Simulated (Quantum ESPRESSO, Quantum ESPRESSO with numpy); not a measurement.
# KCuCl2 (invented, CuAu-ordered zincblende type): band edges, effective masses and transport, part 7 of 8

Aim: where do the bands of KCuCl2 (invented, CuAu-ordered zincblende type) have their extrema, how heavy are electrons and holes, and what Seebeck coefficient follows?

Quantum ESPRESSO 7.5; DFT PBEsol, scalar-relativistic, plane waves, GBRV ultrasoft pseudopotentials.

So far. Step 4 (Ground state): At this level the gap is 1.33 eV on the k-mesh of the self-consistent run, which can miss the band edges. Step 6 (Bands along a path): On this path the gap is indirect, 1.31 eV, with the valence top between M and Γ and the conduction bottom at Γ. The least direct gap is 1.37 eV. The relaxed cell has a = 4.175, c = 6.209 Å (conventional setting).

## (9) Curvature at the band edges

The curvature is taken from levels at small steps around each extremum, in 13 directions and at two step lengths.

bands.in

```
&control
  verbosity = 'high'
   calculation = 'bands'
   prefix = 'x'
   outdir = './tmp'
   pseudo_dir = './pseudo'
/
&system
  nbnd = 31
   ibrav = 0
   nat = 4
   ntyp = 3
   ecutwfc = 45.0
   ecutrho = 270.0
   occupations = 'fixed'
/
&electrons
  diago_full_acc = .true.
  diago_thr_init = 1.0d-9
   conv_thr = 1.0d-12
   mixing_beta = 0.7
   electron_maxstep = 100
/
ATOMIC_SPECIES
 K      39.0983  K.upf
 Cu     63.5460  Cu.upf
 Cl     35.4500  Cl.upf
CELL_PARAMETERS angstrom
     4.175127744    0.000000000    0.000000000
     0.000000000    4.175127744    0.000000000
     0.000000000    0.000000000    6.209476945
ATOMIC_POSITIONS crystal
 K      0.000000000   0.000000000   0.000000000
 Cu     0.500000000   0.500000000   0.500000000
 Cl     0.000000000   0.500000000   0.331610212
 Cl     0.500000000   0.000000000   0.668389788
K_POINTS crystal
 159
   0.000000000  0.000000000  0.000000000 1
   0.005315938  0.000000000  0.000000000 1
   0.000000000  0.005315938  0.000000000 1
   0.000000000  0.000000000  0.007906152 1
   0.003758936  0.003758936  0.000000000 1
   0.003758936 -0.003758936  0.000000000 1
   0.003758936  0.000000000  0.005590493 1
   0.003758936  0.000000000 -0.005590493 1
      [... 151 more points cut here ...]
```

The run is started by

```console
OMP_NUM_THREADS=1 mpirun -n 4 pw.x -nk 4 -in bands.in > bands.out
```

What it wrote:

```text
[banner, memory and clock lines left out]
Program PWSCF v.7.5

     Atomic positions and unit cell read from directory:
     ./tmp/x.save/

     Message from routine setup:
     using ibrav=0 with symmetry is DISCOURAGED, use correct ibrav instead

     G-vector sticks info

     bravais-lattice index     =            0
     lattice parameter (alat)  =       7.8898  a.u.
     unit-cell volume          =     730.4511 (a.u.)^3
     number of atoms/cell      =            4
     number of atomic types    =            3
     number of electrons       =        42.00
     number of Kohn-Sham states=           31
     kinetic-energy cutoff     =      45.0000  Ry
     charge density cutoff     =     270.0000  Ry
     Exchange-correlation= SLA  PW   PSX  PSC
                           (   1   4  10   8   0   0   0)

     celldm(1)=   7.889848  celldm(2)=   0.000000  celldm(3)=   0.000000
     celldm(4)=   0.000000  celldm(5)=   0.000000  celldm(6)=   0.000000

     crystal axes: (cart. coord. in units of alat)
               a(1) = (   1.000000   0.000000   0.000000 )
               a(2) = (   0.000000   1.000000   0.000000 )
               a(3) = (   0.000000   0.000000   1.487254 )

     reciprocal axes: (cart. coord. in units 2 pi/alat)
               b(1) = (  1.000000  0.000000  0.000000 )
               b(2) = (  0.000000  1.000000  0.000000 )
               b(3) = (  0.000000  0.000000  0.672380 )

     PseudoPot. # 1 for K  read from file:
     ./pseudo/K.upf
     Pseudo is Ultrasoft + core correction, Zval =  9.0
     Using radial grid of  841 points,  6 beta functions with:
                l(1) =   0
                l(2) =   0
                l(3) =   1
                l(4) =   1
                l(5) =   2
                l(6) =   2
     Q(r) pseudized with  6 coefficients,  rinner =    1.500   1.500   1.500
                                                       1.500   1.500

     PseudoPot. # 2 for Cu read from file:
     ./pseudo/Cu.upf
     Pseudo is Ultrasoft + core correction, Zval = 19.0
     Using radial grid of  867 points,  6 beta functions with:
                l(1) =   0
                l(2) =   0
                l(3) =   1
                l(4) =   1
                l(5) =   2
                l(6) =   2
     Q(r) pseudized with  8 coefficients,  rinner =    1.150   1.150   1.150
                                                       1.150   1.150

     PseudoPot. # 3 for Cl read from file:
     ./pseudo/Cl.upf
     Pseudo is Ultrasoft + core correction, Zval =  7.0
     Using radial grid of  909 points,  6 beta functions with:
                l(1) =   0
                l(2) =   0
                l(3) =   1
                l(4) =   1
                l(5) =   2
                l(6) =   2
     Q(r) pseudized with  8 coefficients,  rinner =    1.300   1.300   1.300
                                                       1.300   1.300

     atomic species   valence    mass     pseudopotential
     K                 9.00    39.09830     K ( 1.00)
     Cu               19.00    63.54600     Cu( 1.00)
     Cl                7.00    35.45000     Cl( 1.00)

      8 Sym. Ops. (no inversion) found

   Cartesian axes

     site n.     atom                  positions (alat units)
         1        K      tau(   1) = (   0.0000000   0.0000000   0.0000000  )
         2        Cu     tau(   2) = (   0.5000000   0.5000000   0.7436272  )
         3        Cl     tau(   3) = (   0.0000000   0.5000000   0.4931887  )
         4        Cl     tau(   4) = (   0.5000000   0.0000000   0.9940656  )

   Crystallographic axes

     site n.     atom                  positions (cryst. coord.)
         1        K      tau(   1) = (  0.0000000  0.0000000  0.0000000  )
         2        Cu     tau(   2) = (  0.5000000  0.5000000  0.5000000  )
         3        Cl     tau(   3) = (  0.0000000  0.5000000  0.3316102  )
         4        Cl     tau(   4) = (  0.5000000  0.0000000  0.6683898  )

     number of k points=   159
                       cart. coord. in units 2pi/alat
        k(    1) = (   0.0000000   0.0000000   0.0000000), wk =   0.0125786
        k(    2) = (   0.0053159   0.0000000   0.0000000), wk =   0.0125786
        k(    3) = (   0.0000000   0.0053159   0.0000000), wk =   0.0125786
        k(    4) = (   0.0000000   0.0000000   0.0053159), wk =   0.0125786
        k(    5) = (   0.0037589   0.0037589   0.0000000), wk =   0.0125786
        k(    6) = (   0.0037589  -0.0037589   0.0000000), wk =   0.0125786
        [...]

                       cryst. coord.
        k(    1) = (   0.0000000   0.0000000   0.0000000), wk =   0.0125786
        k(    2) = (   0.0053159   0.0000000   0.0000000), wk =   0.0125786
        k(    3) = (   0.0000000   0.0053159   0.0000000), wk =   0.0125786
        k(    4) = (   0.0000000   0.0000000   0.0079062), wk =   0.0125786
        k(    5) = (   0.0037589   0.0037589   0.0000000), wk =   0.0125786
        k(    6) = (   0.0037589  -0.0037589   0.0000000), wk =   0.0125786
        [...]

     Dense  grid:    54741 G-vectors     FFT dimensions: (  45,  45,  64)

     Smooth grid:    29775 G-vectors     FFT dimensions: (  36,  36,  54)

     Dynamical RAM for                 wfc:       1.76 MB

     Dynamical RAM for     wfc (w. buffer):       1.76 MB

     Dynamical RAM for           str. fact:       2.51 MB

     Dynamical RAM for           local pot:       0.00 MB

     Dynamical RAM for          nlocal pot:       4.09 MB

     Dynamical RAM for                qrad:       3.96 MB

     Dynamical RAM for          rho,v,vnew:       5.47 MB

     Dynamical RAM for           G-vectors:       3.36 MB

     Dynamical RAM for          h,s,v(r/c):       0.18 MB

     Dynamical RAM for          <psi|beta>:       0.03 MB

     Dynamical RAM for                 psi:       3.52 MB

     Dynamical RAM for                hpsi:       3.52 MB

     Dynamical RAM for                spsi:       3.52 MB

     Dynamical RAM for      wfcinit/wfcrot:       3.55 MB

     Dynamical RAM for           addusdens:      39.88 MB

     The potential is recalculated from file :
     ./tmp/x.save/charge-density

     negative rho (up, down):  2.892E-02 0.000E+00
     Starting wfcs are   29 randomized atomic wfcs +    2 random wfcs

     Band Structure Calculation
     Davidson diagonalization with overlap

     Computing kpt #:     1  of    40 on this pool

     Computing kpt #:     2  of    40 on this pool

     Computing kpt #:     3  of    40 on this pool

     Computing kpt #:     4  of    40 on this pool

     Computing kpt #:     5  of    40 on this pool

     Computing kpt #:     6  of    40 on this pool

     Computing kpt #:     7  of    40 on this pool

     Computing kpt #:     8  of    40 on this pool

     Computing kpt #:     9  of    40 on this pool

     Computing kpt #:    10  of    40 on this pool

     Computing kpt #:    11  of    40 on this pool

     Computing kpt #:    12  of    40 on this pool

     Computing kpt #:    13  of    40 on this pool

     Computing kpt #:    14  of    40 on this pool

     Computing kpt #:    15  of    40 on this pool

     Computing kpt #:    16  of    40 on this pool

[...]
Computing kpt #:    33  of    40 on this pool

     Computing kpt #:    34  of    40 on this pool

     Computing kpt #:    35  of    40 on this pool

     Computing kpt #:    36  of    40 on this pool

     Computing kpt #:    37  of    40 on this pool

     Computing kpt #:    38  of    40 on this pool

     Computing kpt #:    39  of    40 on this pool

     Computing kpt #:    40  of    40 on this pool

     ethr =  1.00E-09,  avg # of iterations = 71.4

     End of band structure calculation

          k = 0.0000 0.0000 0.0000 (  3725 PWs)   bands (ev):

  -106.0167 -63.6669 -63.5842 -63.5842 -25.6534 -11.3377 -11.0408  -9.2340
    -9.2340  -8.9591  -0.2628  -0.1358  -0.1358   0.5052   1.1394   1.1394
     3.2580   3.4501   4.1949   4.1949   4.2859   5.6541   7.5904   9.3590
     9.6087  11.5281  11.9811  11.9811  12.2995  12.7354  12.7354

          k = 0.0053 0.0000 0.0000 (  3725 PWs)   bands (ev):

  -106.0167 -63.6669 -63.5842 -63.5842 -25.6534 -11.3376 -11.0408  -9.2340
    -9.2340  -8.9591  -0.2633  -0.1358  -0.1355   0.5052   1.1392   1.1394
     3.2581   3.4501   4.1941   4.1948   4.2863   5.6548   7.5908   9.3594
     9.6086  11.5278  11.9807  11.9810  12.2990  12.7354  12.7356

          k = 0.0000 0.0053 0.0000 (  3725 PWs)   bands (ev):

  -106.0167 -63.6669 -63.5842 -63.5842 -25.6534 -11.3376 -11.0408  -9.2340
    -9.2340  -8.9591  -0.2633  -0.1358  -0.1355   0.5052   1.1392   1.1394
     3.2581   3.4501   4.1941   4.1948   4.2863   5.6548   7.5908   9.3594
     9.6086  11.5278  11.9807  11.9810  12.2990  12.7354  12.7356

          k = 0.0000 0.0000 0.0053 (  3725 PWs)   bands (ev):

  -106.0167 -63.6669 -63.5842 -63.5842 -25.6534 -11.3378 -11.0406  -9.2340
    -9.2340  -8.9591  -0.2627  -0.1358  -0.1358   0.5051   1.1394   1.1394
     3.2580   3.4501   4.1949   4.1949   4.2858   5.6547   7.5906   9.3593
     9.6080  11.5277  11.9809  11.9809  12.2995  12.7356  12.7356

     [... levels at further points cut ...]
          k = 0.1554 0.0940-0.3669 (  3723 PWs)   bands (ev):

  -106.0167 -63.6669 -63.5843 -63.5842 -25.6509 -11.4155 -10.8908  -9.2476
    -9.2285  -9.0134  -0.5308  -0.1958   0.0633   0.2759   1.0484   1.2042
     3.3333   3.4034   3.8765   4.0886   4.3364   7.2778   7.6862   9.4231
     9.9133  10.9186  11.2103  11.5665  11.9673  12.1842  13.0195

     XML data file, pseudopotentials, collected wavefunctions
```

The job ended after 1.7 min (4 MPI ranks of Arm Neoverse V2, shared host; peak memory 0.1 GiB; 6.9 min of CPU time).

This step gave:

| Item | Value |
| --- | --- |
| gap | 1.308 eV |
| least direct gap at the extrema | 1.368 eV |

Principal masses from central differences at 0.008 and 0.03 1/Å; none where several bands meet, where no mass tensor could be fitted or where the gap at the point is too small for a parabola; 0.04 and 0.08 1/Å away from Γ, extrapolated to zero step, since the plane-wave count jumps with k. Band extrema:

| band | point | k1 | k2 | k3 | valleys in the zone | degeneracy | E - E_VBM (eV) | direct gap there (eV) | m1 (m_e) | m2 (m_e) | m3 (m_e) | DOS mass of one valley (m_e) | conductivity mass (m_e) | non-parabolicity (1/eV) |
| --- | --- | --- | --- | --- | --- | --- | --- | --- | --- | --- | --- | --- | --- | --- |
| conduction | Γ | 0 | 0 | 0 | 1 | 1 | 1.308 | 1.368 | 0.39 | 0.39 | 0.439 | 0.406 | 0.405 | - |
| valence | Γ-M 0.20 | 0.1018 | 0.1018 | 0 | 4 | 1 | 0 | 1.719 | 2 | 2.98 | 13.6 | 4.33 | 3.3 | - |
| valence | (0.12,0.12,-0.5) | 0.1247 | 0.1247 | -0.5 | 4 | 1 | -0.0065 | 3.091 | 1.63 | 5.04 | 54.2 | 7.64 | 3.62 | - |

Cartesian directions of the cell. Directional masses, by row:

| band | point | branch from the edge | offset from the edge (eV) | m along 100 (m_e) | m along 010 (m_e) | m along 001 (m_e) | m along 110 (m_e) | m along 101 (m_e) | m along 011 (m_e) | m along 111 (m_e) |
| --- | --- | --- | --- | --- | --- | --- | --- | --- | --- | --- |
| conduction | Γ | 1 | 0 | 0.39 | 0.39 | 0.439 | 0.39 | 0.413 | 0.413 | 0.405 |
| valence | Γ-M 0.20 | 1 | 0 | 2.39 | 2.39 | 13.5 | 2 | 4.08 | 4.08 | 2.78 |
| valence | (0.12,0.12,-0.5) | 1 | 0 | 2.48 | 2.48 | 52.2 | 1.63 | 4.73 | 4.73 | 2.4 |

The refined gap is 1.308 eV, 25 meV under the value on the ground-state mesh, which misses an extremum.

## (10) Boltzmann transport at constant relaxation time

The bands are interpolated by star functions and summed on a fine mesh. With rigid bands and one relaxation time τ, the Seebeck coefficient is free of τ and the conductivities scale with it.

This step: DFT PBEsol, scalar-relativistic, plane waves, GBRV ultrasoft pseudopotentials (Quantum ESPRESSO with numpy post-processing).

This step gave:

```yaml
hole_density_of_states_mass_at_300_k: 17.2 m_e, all valleys
electron_density_of_states_mass_at_300_k: 0.411 m_e, all valleys; rough where light
gap_used: 1.308 eV
```

[end of part 7 of 8]

[Launcher and loader lines and one remark on files are left out of these logs.]

[Logs are printed without paths, hosts, clocks, repeated set-up lines and the standing remarks that a program may print on its own settings, such as how far it seeks lower states.]

[Hosts, paths, dates, database ids (printed as entryN), source tags and the programs' standing remarks are cut or masked in the printed files.]
